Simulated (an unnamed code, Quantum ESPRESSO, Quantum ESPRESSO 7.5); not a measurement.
## 1T-ZrSeTe, 1 layer: simulated STM images

Aim: filled- and empty-state images of 1T-ZrSeTe, 1 layer in the Tersoff-Hamann picture.

Program: Quantum ESPRESSO 7.5. Level of theory: plane-wave DFT, PBE, GBRV ultrasoft pseudopotentials (geometry and cross-check by the unnamed code with PAW datasets; geometry under PBE). Results are calculated unless marked as measured.

### Step 1. The structure

The cell holds 3 atoms: 1 Te, 1 Zr and 1 Se. Its edges and angles: a = 3.885 Å, b = 3.885 Å, c = 19.622 Å, α = 90.0°, β = 90.0°, γ = 120.0°. It derives from ZrSeTe. Vacuum lies along c.

This sheet is a model structure: its symmetry is held, and its stability is not tested here.

### Step 2. Geometry from the unnamed code

A relaxation in the unnamed code fixes the structure of this slab for the runs on it.

The input, input.yaml:

```yaml
crystal:
  lattice:
    - [3.885, 0.0, 0.0]
    - [-1.9425, 3.3645086937, 0.0]
    - [0.0, 0.0, 19.621984967]
  atoms:
    - { symbol: Te, position: [0.6666666667, 0.3333333333, 0.4077059489] }
    - { symbol: Zr, position: [0.0, 0.0, 0.5073068256] }
    - { symbol: Se, position: [0.3333333333, 0.6666666667, 0.5922940511] }
kpoints:
  mp_grid: { grid: [12, 12, 1] }
hamiltonian:
  xc: pbe
scf:
  occupations: { method: fermi_dirac, width: 0.05 }
  convergence: { dr2_threshold: 1.0e-08 }
relax:
  f_tol: 0.02
output:
  write_potential: true
  write_density: true
  volumetric_format: npy
```

Run with:

```console
$ dft run input.yaml --threads 4 --pin off --max-ram 8192MiB --backend cpu --events-out ev --progress --plain --runs-dir out
```

Numbers of over 12 decimals in the logs are rounded to 6 here.

The program printed:

```text
Engine: dft, aarch64-unknown-linux-gnu
Pseudopotentials: kind: paw
Pseudopotential: Te, paw, valence charge 16, recommended cutoff 420 eV (normal), Te.paw
Pseudopotential: Zr, paw, valence charge 12, recommended cutoff 420 eV (normal), Zr.paw
Pseudopotential: Se, paw, valence charge 16, recommended cutoff 420 eV (normal), Se.paw
Functional definition: PBE
  parameter kappa = 0.804
  parameter beta = 0.066725
  exchange = pbe_x(kappa = kappa, mu = beta*pi^2/3)
  correlation = pbe_c(beta = beta)
Crystal: 3 atoms, lattice volume = 256.481 Å³
Basis set: ecut = 420 eV, 5057 PW (Γ), exchange–correlation on 54×54×270 points (8 copies of the dense FFT grid, shifted against one another)
Bands: 27, of which v1, the nominal top of the filled ones, is band 22 counted from 1 (21 counted from 0)
Symmetry: 6 space group operations
Space group: P3m1 (ITA 156), of the structure as read, at distance tolerance 6.4e-5 Å
k-points: 19 of 144 (time reversal used)
Non-local potential: Te, projectors of the file, l = 0: 2, l = 1: 2, l = 2: 2, l = 3: 2
Non-local potential: Zr, projectors of the file, l = 0: 3, l = 1: 2, l = 2: 2, l = 3: 2
Non-local potential: Se, projectors of the file, l = 0: 2, l = 1: 2, l = 2: 3, l = 3: 1
PAW form: soft (Blöchl's): semilocal exchange-correlation on the pseudo side does not see the compensation charge
PAW one-centre angular grid: Te, 590 points (default); XC on 64 Gauss nodes
PAW one-centre angular grid: Zr, 590 points (default); XC on 64 Gauss nodes
PAW one-centre angular grid: Se, 590 points (default); XC on 64 Gauss nodes
Initial density: superposition of atomic densities (neutral atoms: chi_scale 0, normalization atom), corrected by the library's trained network
Initial wavefunctions: pseudopotential atomic-orbital guess
Functional: x = pbe(κ = 0.804, μ = 0.219515), c = pbe(β = 0.066725)
SCF iter   1: F=—  HF=-16636.093159 eV  |F-HF|=—  |Δ(HF+E_count)|=         —  Δρ=1.38e-3  dr2=2.28e-2  ethr=1.77e-3  ⟨swp⟩=7.9  Hψ=2465  notcnv=0
preconditioner: auto → LDOS  [metal: Δε(μ)=0.039 eV  Ē_g=6.938 eV  σ=0.050 eV  W_gap=0.19  n_scr=42 (ndim 8)  ℏωp=9.3 eV  f_vac=0.637  D(μ)=1.09/eV (n_scr^D=4)  β→1.0]
SCF iter   2: F=—  HF=-16636.096250 eV  |F-HF|=—  |Δ(HF+E_count)|=   3.09e-3  Δρ=1.34e-3  dr2=3.42e-2  ethr=5.17e-5  ⟨swp⟩=3.6  Hψ=1288  notcnv=0  defer=1
SCF iter   3: F=—  HF=-16636.091634 eV  |F-HF|=—  |Δ(HF+E_count)|=   4.62e-3  Δρ=4.07e-4  dr2=1.97e-3  ethr=5.17e-5  ⟨swp⟩=2.0  Hψ=720  notcnv=0  defer=1
SCF iter   4: F=—  HF=-16636.091390 eV  |F-HF|=—  |Δ(HF+E_count)|=   2.44e-4  Δρ=7.97e-5  dr2=2.60e-5  ethr=4.47e-6  ⟨swp⟩=2.0  Hψ=659  notcnv=0  defer=1
SCF iter   5: F=—  HF=-16636.091361 eV  |F-HF|=—  |Δ(HF+E_count)|=   2.91e-5  Δρ=1.76e-5  dr2=9.91e-7  ethr=5.91e-8  ⟨swp⟩=2.0  Hψ=914  notcnv=0  defer=1
SCF iter   6: F=—  HF=-16636.091405 eV  |F-HF|=—  |Δ(HF+E_count)|=   4.43e-5  Δρ=6.07e-6  dr2=7.68e-8  ethr=2.25e-9  ⟨swp⟩=2.0  Hψ=915  notcnv=0  defer=1
SCF iter   7: F=-16636.091405 eV  HF=-16636.091405 eV  |F-HF|=8.35e-9  |Δ(HF+E_count)|=   2.09e-7  Δρ=1.72e-6  dr2=9.40e-9  ethr=2.27e-11  ⟨swp⟩=9.6  Hψ=3233  notcnv=0
SCF 1 converged in 7 iterations: F = -16636.091405 eV  dr2 = 9.40e-9
  greatest PAW one-centre occupation: 1.000 electrons in one spin orbital (limit 2), on the Se atom at site 2 (counted from 0), in its partial waves of l = 2
relax step   1: F+E_penalty+E_count = -16636.09140531 eV  Δ(F+E_penalty+E_count) = +0.000e0 eV  max|allowed force component| = 1.327e0 eV/Å  Δτ_max = 0.0000 Å  (7 SCF iters, accepted)
Initial density: handed on by an earlier stage of this run
Initial wavefunctions: those handed on with the density
iter 1 solved again at ethr=5.67e-4 eV; its pass at ethr=3.10e-3 eV (dr2=2.50e-1 eV) is discarded
SCF iter   1: F=—  HF=-16636.262627 eV  |F-HF|=—  |Δ(HF+E_count)|=         —  Δρ=5.25e-3  dr2=2.50e-1  ethr=5.67e-4  ⟨swp⟩=1.3  Hψ=2227  notcnv=0
preconditioner: auto → LDOS  [insulator: Δε(μ)=0.268 eV  Ē_g=7.244 eV  σ=0.050 eV  W_gap=0.73  n_scr=42 (ndim 8)  ℏωp=9.3 eV  f_vac=0.654  D(μ)=0.49/eV (n_scr^D=2)  ε∞_Penn≈2.6  β→1.0]
SCF iter   2: F=—  HF=-16636.304259 eV  |F-HF|=—  |Δ(HF+E_count)|=   4.16e-2  Δρ=6.40e-3  dr2=4.95e-1  ethr=5.67e-4  ⟨swp⟩=3.7  Hψ=823  notcnv=0
SCF iter   3: F=—  HF=-16636.223834 eV  |F-HF|=—  |Δ(HF+E_count)|=   8.04e-2  Δρ=1.41e-3  dr2=2.25e-2  ethr=5.67e-4  ⟨swp⟩=3.1  Hψ=791  notcnv=0
SCF iter   4: F=—  HF=-16636.220469 eV  |F-HF|=—  |Δ(HF+E_count)|=   3.37e-3  Δρ=4.88e-4  dr2=1.71e-3  ethr=5.12e-5  ⟨swp⟩=2.1  Hψ=783  notcnv=0
SCF iter   5: F=—  HF=-16636.220494 eV  |F-HF|=—  |Δ(HF+E_count)|=   2.46e-5  Δρ=1.08e-4  dr2=2.98e-5  ethr=3.90e-6  ⟨swp⟩=1.8  Hψ=619  notcnv=0
SCF iter   6: F=—  HF=-16636.220511 eV  |F-HF|=—  |Δ(HF+E_count)|=   1.72e-5  Δρ=3.40e-5  dr2=4.85e-6  ethr=6.76e-8  ⟨swp⟩=2.0  Hψ=918  notcnv=0
SCF iter   7: F=—  HF=-16636.220562 eV  |F-HF|=—  |Δ(HF+E_count)|=   5.13e-5  Δρ=1.24e-5  dr2=5.77e-7  ethr=1.10e-8  ⟨swp⟩=2.0  Hψ=744  notcnv=0
SCF iter   8: F=—  HF=-16636.220563 eV  |F-HF|=—  |Δ(HF+E_count)|=   3.01e-7  Δρ=4.11e-6  dr2=3.82e-8  ethr=1.31e-9  ⟨swp⟩=2.0  Hψ=813  notcnv=0
SCF iter   9: F=-16636.220563 eV  HF=-16636.220563 eV  |F-HF|=5.89e-10  |Δ(HF+E_count)|=   8.64e-8  Δρ=9.81e-7  dr2=4.74e-9  ethr=2.27e-11  ⟨swp⟩=9.2  Hψ=3201  notcnv=0
SCF 2 converged in 9 iterations: F = -16636.220563 eV  dr2 = 4.74e-9
relax step   2: F+E_penalty+E_count = -16636.22056259 eV  Δ(F+E_penalty+E_count) = -1.292e-1 eV  max|allowed force component| = 5.353e-1 eV/Å  Δτ_max = 0.1963 Å  (9 SCF iters, accepted)
SCF iter   1: F=—  HF=-16636.244130 eV  |F-HF|=—  |Δ(HF+E_count)|=         —  Δρ=1.68e-3  dr2=2.65e-2  ethr=4.42e-4  ⟨swp⟩=3.2  Hψ=1131  notcnv=0
preconditioner: auto → LDOS  [insulator: Δε(μ)=0.171 eV  Ē_g=7.282 eV  σ=0.050 eV  W_gap=0.60  n_scr=42 (ndim 8)  ℏωp=9.3 eV  f_vac=0.647  D(μ)=0.59/eV (n_scr^D=4)  ε∞_Penn≈2.6  β→1.0]
SCF iter   2: F=—  HF=-16636.249023 eV  |F-HF|=—  |Δ(HF+E_count)|=   4.89e-3  Δρ=2.20e-3  dr2=5.81e-2  ethr=6.01e-5  ⟨swp⟩=2.9  Hψ=907  notcnv=0  defer=1
SCF iter   3: F=—  HF=-16636.240483 eV  |F-HF|=—  |Δ(HF+E_count)|=   8.54e-3  Δρ=5.58e-4  dr2=2.98e-3  ethr=6.01e-5  ⟨swp⟩=2.0  Hψ=720  notcnv=0  defer=1
SCF iter   4: F=—  HF=-16636.240064 eV  |F-HF|=—  |Δ(HF+E_count)|=   4.19e-4  Δρ=1.32e-4  dr2=2.25e-4  ethr=6.77e-6  ⟨swp⟩=2.0  Hψ=620  notcnv=0  defer=1
SCF iter   5: F=—  HF=-16636.240057 eV  |F-HF|=—  |Δ(HF+E_count)|=   6.76e-6  Δρ=2.83e-5  dr2=4.24e-6  ethr=5.11e-7  ⟨swp⟩=2.0  Hψ=662  notcnv=0  defer=1
SCF iter   6: F=—  HF=-16636.240086 eV  |F-HF|=—  |Δ(HF+E_count)|=   2.90e-5  Δρ=1.07e-5  dr2=2.66e-7  ethr=9.63e-9  ⟨swp⟩=2.1  Hψ=916  notcnv=0  defer=1
SCF iter   7: F=—  HF=-16636.240087 eV  |F-HF|=—  |Δ(HF+E_count)|=   5.64e-7  Δρ=3.19e-6  dr2=3.46e-8  ethr=6.05e-10  ⟨swp⟩=2.7  Hψ=948  notcnv=0  defer=1
SCF iter   8: F=-16636.240087 eV  HF=-16636.240087 eV  |F-HF|=4.02e-9  |Δ(HF+E_count)|=   6.55e-8  Δρ=8.33e-7  dr2=2.25e-9  ethr=2.27e-11  ⟨swp⟩=9.0  Hψ=3202  notcnv=0
SCF 3 converged in 8 iterations: F = -16636.240087 eV  dr2 = 2.25e-9
relax step   3: F+E_penalty+E_count = -16636.24008710 eV  Δ(F+E_penalty+E_count) = -1.952e-2 eV  max|allowed force component| = 4.221e-2 eV/Å  Δτ_max = 0.0554 Å  (8 SCF iters, accepted)
SCF iter   1: F=—  HF=-16636.240266 eV  |F-HF|=—  |Δ(HF+E_count)|=         —  Δρ=1.34e-4  dr2=1.62e-4  ethr=4.98e-6  ⟨swp⟩=2.0  Hψ=1026  notcnv=0
preconditioner: auto → LDOS  [insulator: Δε(μ)=0.173 eV  Ē_g=7.249 eV  σ=0.050 eV  W_gap=0.61  n_scr=42 (ndim 8)  ℏωp=9.3 eV  f_vac=0.648  D(μ)=0.59/eV (n_scr^D=4)  ε∞_Penn≈2.6  β→1.0]
SCF iter   2: F=—  HF=-16636.240296 eV  |F-HF|=—  |Δ(HF+E_count)|=   3.04e-5  Δρ=1.73e-4  dr2=3.74e-4  ethr=3.68e-7  ⟨swp⟩=2.0  Hψ=783  notcnv=0
SCF iter   3: F=—  HF=-16636.240247 eV  |F-HF|=—  |Δ(HF+E_count)|=   4.89e-5  Δρ=4.69e-5  dr2=5.25e-5  ethr=3.68e-7  ⟨swp⟩=2.0  Hψ=630  notcnv=0
SCF iter   4: F=—  HF=-16636.240227 eV  |F-HF|=—  |Δ(HF+E_count)|=   2.07e-5  Δρ=8.42e-6  dr2=6.38e-7  ethr=1.19e-7  ⟨swp⟩=2.0  Hψ=550  notcnv=0
SCF iter   5: F=—  HF=-16636.240267 eV  |F-HF|=—  |Δ(HF+E_count)|=   4.06e-5  Δρ=2.10e-6  dr2=1.33e-8  ethr=1.45e-9  ⟨swp⟩=2.1  Hψ=667  notcnv=0
SCF iter   6: F=-16636.240267 eV  HF=-16636.240267 eV  |F-HF|=6.48e-9  |Δ(HF+E_count)|=   2.65e-8  Δρ=7.54e-7  dr2=2.09e-9  ethr=2.27e-11  ⟨swp⟩=9.0  Hψ=3200  notcnv=0
SCF 4 converged in 6 iterations: F = -16636.240267 eV  dr2 = 2.09e-9
relax step   4: F+E_penalty+E_count = -16636.24026720 eV  Δ(F+E_penalty+E_count) = -1.801e-4 eV  max|allowed force component| = 7.368e-3 eV/Å  Δτ_max = 0.0048 Å  (6 SCF iters, accepted)
NSCF: frozen V_eff on 19 k-points
the band table was solved once a step of the walk had ended and its energy, with any forces and stress, was formed, with the checks that follow a solve (2559 applications of the Hamiltonian). They found nothing against the state; the energy, forces and stress were not computed again (output.eigenvalues in the input reference)
SCF converged after 6 iterations
Free energy (F): -16636.240267 eV
Harris-Foulkes:  -16636.240267 eV  (|F-HF|=6.48e-9)
Internal energy: -16636.235288 eV  (E = F + TS)
E sigma→0 (E₀):  -16636.237778 eV
Entropy (-TS):   -0.004979 eV (-1.660 meV/atom)
Fermi energy:    -0.164008 eV
--- Per-component energies (eV) ---
  E_band       = -1189.401073
  E_kinetic    = 630.794756
  E_local      = -27828.433070  (includes V_loc(G=0)·N_el)
  E_nonlocal   = -827.383349
  E_hartree    = 13734.799683
  E_xc         = -390.312508
  E_vxc        = -393.331676  (∫ρ·V_xc dr)
  E_paw        = -9527.153878  (= ΣΔE_a)
  E_vpaw       = -240.646079  (= ΣTr[D̂ρ^β])
  E_aug_tail   = -0.000752  (compensation charges beyond the density's cutoff)
  E_ewald      = 7571.453831
  E_smearing   = -0.004979  (= −TS)
  E_closure    = -0.000000  (closes the sum)
  Σ components = -16636.240267   (vs F -16636.240267, Δ=0.00e0)
--- Forces (eV/Å), atoms counted from 1 ---
  atom   1  Te     0.00000000     0.00000000     0.00549493
  atom   2  Zr    -0.00000000    -0.00000000    -0.00737616
  atom   3  Se    -0.00000000    -0.00000000     0.00185805
  max |Σ_I F_I| component: 2.32e-5 eV/Å
--- Band table (eV; the first three rows and the last of 19) ---
  k-point 0: bands = [... 18 lower, -2.9547, -1.7723, 0.0600, 0.0600, 0.4900, 0.4900, 0.9884, 3.5954, ... 1 higher]
  k-point 1: bands = [... 18 lower, -2.9328, -1.6044, -0.6419, -0.3033, 0.5933, 0.8662, 1.2112, 3.2547, ... 1 higher]
  k-point 2: bands = [... 18 lower, -2.8860, -1.7982, -1.2989, -0.7272, 0.4603, 1.3082, 1.4896, 2.8306, ... 1 higher]
  k-point 18: bands = [... 18 lower, -3.7172, -2.6720, -2.6143, -2.3622, 1.2405, 1.5146, 1.6811, 3.2062, ... 1 higher]
--- Relaxed structure (4 steps of the walk, 4 accepted, 0 SCFs on fresh bases) ---
  F+E_penalty+E_count = -16636.24026720 eV   max|allowed force component| = 7.368e-3 eV/Å
  atoms:
    - { symbol: Te, position: [0.666667, 0.333333, 0.413084] }
    - { symbol: Zr, position: [7.641782076754458e-19, 0, 0.509351] }
    - { symbol: Se, position: [0.333333, 0.666667, 0.584872] }
```

Run time: 11 s. Hardware: 4 threads of Arm Neoverse V2, shared host; peak memory 0.59 GiB; 40 s of CPU time.

Step by step:

```csv
step,energy less that of the first step (eV),largest force component (eV/Å)
1,0.0000,1.3271
2,-0.1292,0.5353
3,-0.1487,0.0422
4,-0.1489,0.0074
```

The atoms that moved most (Å):

```csv
atom,dx,dy,dz,length
Se3,0.000,0.000,-0.146,0.146
Te1,0.000,0.000,0.106,0.106
Zr2,0.000,0.000,0.040,0.040
```

The relaxed structure:

```cif
data_structure
_symmetry_space_group_name_H-M 'P 1'
_symmetry_Int_Tables_number 1
_cell_length_a 3.8850
_cell_length_b 3.8850
_cell_length_c 19.6220
_cell_angle_alpha 90.000
_cell_angle_beta 90.000
_cell_angle_gamma 120.000
_cell_volume 256.48
loop_
_atom_site_label
_atom_site_type_symbol
_atom_site_fract_x
_atom_site_fract_y
_atom_site_fract_z
_atom_site_occupancy
Te1 Te 0.66667 0.33333 0.41308 1
Zr2 Zr 0.00000 0.00000 0.50935 1
Se3 Se 0.33333 0.66667 0.58487 1
```

The relaxation lowers the energy by 50 meV an atom.

Read from the output:

| Quantity | Value |
| --- | --- |
| free energy | -16636.2403 eV |
| energy at zero smearing | -16636.2378 eV |
| smearing term TS | 0.004979 eV |
| Fermi energy | -0.1640 eV |
| symmetry operations | 6 |

(Part 1 of 4 ends here.)

[Logs are printed without paths, hosts, clocks, repeated set-up lines and the standing remarks that a program may print on its own settings, such as how far it seeks lower states.]

[Hosts, paths, dates, database ids (printed as entryN), source tags and the programs' standing remarks are cut or masked in the printed files.]

[Maps of the electrostatic potential energy from the unnamed code leave out the sawtooth potential of an applied field or a dipole correction, so their vacuum need not be flat; planar profiles and work functions include it.]
